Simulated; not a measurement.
# How twisted 1T-MgBr2 bilayer changes with twist angle

How do forces, levels, charges and cost change with the twist angle, which sets the moiré cell and the mix of stacking registries?

Computed with an electronic-structure code: Kohn-Sham DFT, PBE+D3(BJ), PAW (set soft_2). Every run is a single point, with the atoms held where the recipe put them (cutoff of the plane-wave runs 420 eV, fixed occupations).

First member: 1T-MgBr2 (a = 3.82 Å) under 1T-MgBr2 (a = 3.82 Å), bilayer, commensurate cell of 19 unit cells a layer, twist 13.17 deg; facing planes 3.12 Å apart; 12 Å of vacuum; layers as built, displaced by a Gaussian of 0.01 Å.

Last member: 1T-MgBr2 (a = 3.82 Å) under 1T-MgBr2 (a = 3.82 Å), bilayer, commensurate cell of 13 unit cells a layer, twist 87.80 deg; facing planes 3.12 Å apart; 12 Å of vacuum; layers as built, displaced by a Gaussian of 0.01 Å.

The members:

```csv
twist angle (°),reduced formula,atoms,valence electrons,k-mesh,basis
13.17,MgBr2,114,912,1×1×1,plane waves
21.79,MgBr2,42,336,1×1×1,plane waves
87.80,MgBr2,78,624,1×1×1,plane waves
```

The input of the first member, without its atom lines; other members have their own cell and atoms, and may differ in mesh, basis and outputs:

```yaml
crystal:
  lattice:
    - [16.651, 0.0, 0.0]
    - [-8.3255, 14.42019, 0.0]
    - [0.0, 0.0, 21.12]
  atoms:
    [... 114 lines ...]
kpoints:
  mp_grid: { grid: [1, 1, 1] }
hamiltonian:
  xc: pbe
  dispersion: d3bj
scf:
  occupations: { method: fixed }
output:
  forces: true
  populations: true
  dos:
    method: { smearing: { sigma: 0.08 } }
    de: 0.1
    projected:
      site_lists:
        Br: [Br]
        Mg: [Mg]
        layer_1: [0, 1, 2, 3, 4, 5, 6, 7, 8, 9, 10, 11, 12, 13, 14, 15, 16, 17, 18, 19, 20, 21, 22, 23, 24, 25, 26, 27, 28, 29, 30, 31, 32, 33, 34, 35, 36, 37, 38, 39, 40, 41, 42, 43, 44, 45, 46, 47, 48, 49, 50, 51, 52, 53, 54, 55, 56]
        layer_2: [57, 58, 59, 60, 61, 62, 63, 64, 65, 66, 67, 68, 69, 70, 71, 72, 73, 74, 75, 76, 77, 78, 79, 80, 81, 82, 83, 84, 85, 86, 87, 88, 89, 90, 91, 92, 93, 94, 95, 96, 97, 98, 99, 100, 101, 102, 103, 104, 105, 106, 107, 108, 109, 110, 111, 112, 113]
  eigenvalues: true
  write_density: true
  write_potential: true
  volumetric_format: npy
```

Results; charges are mean Löwdin charges in e:

```csv
twist angle (°),r.m.s. force (eV/Å),gap (eV),q(Br),q(Mg)
13.17,0.115,4.54,-0.61,+1.41
21.79,0.111,4.64,-0.61,+1.41
87.80,0.115,4.57,-0.61,+1.41
```

The gap is that between the highest filled and lowest empty Kohn-Sham level on the run's k-points; surface or edge levels can set it, and semilocal functionals tend to put gaps under measured ones. The projection misses up to 0.062 e an atom, so the charges add up to more than the cell's charge.

Bonds in each cell, which the recipe sets and DFT didn't move; cutoffs follow each cell's own g(r) within set bounds (mean length in Å, and neighbours of the second kind about the first):

```csv
twist angle (°),Br-Mg length,Br-Mg count
13.17,2.667,3.00
21.79,2.667,3.00
87.80,2.667,3.00
```

Cost on 8 threads of Arm Neoverse V2, shared host:

```csv
twist angle (°),atoms,basis,k-mesh,SCF cycles,time,host memory (GiB),Δ force from the first basis (meV/Å)
13.17,114,plane waves,1×1×1,6,67 s,6.8,-
13.17,114,support functions,1×1×1,17,3.3 min,7.7,0.29
21.79,42,plane waves,1×1×1,6,6.5 s,1.6,-
21.79,42,support functions,1×1×1,24,72 s,2.9,0.26
87.80,78,plane waves,1×1×1,7,30 s,3.8,-
87.80,78,support functions,1×1×1,16,2 min,5.6,0.29
```

Times include the outputs that each run asked for, on hosts shared with other jobs.

**Reading.** The gap lies between 4.54 and 4.64 eV (large angles can repeat smaller ones by the lattice's symmetry, so no trend is read); each angle folds other k-points onto its coarse mesh, so sampling can make such differences. Support functions take 11 times the wall time of plane waves at 42 atoms and 2.9 times at 114 (the times hold unlike extra outputs; shared hosts, so rough).

**Limits.** Beside vacuum, support functions can miss their usual error bounds without a warning. The random displacements of the recipe add to the forces of every member.

[Logs are printed without paths, hosts, clocks, repeated set-up lines and the standing remarks that a program may print on its own settings, such as how far it seeks lower states.]

[Hosts, paths, dates, database ids (printed as entryN), source tags and the programs' standing remarks are cut or masked in the printed files.]
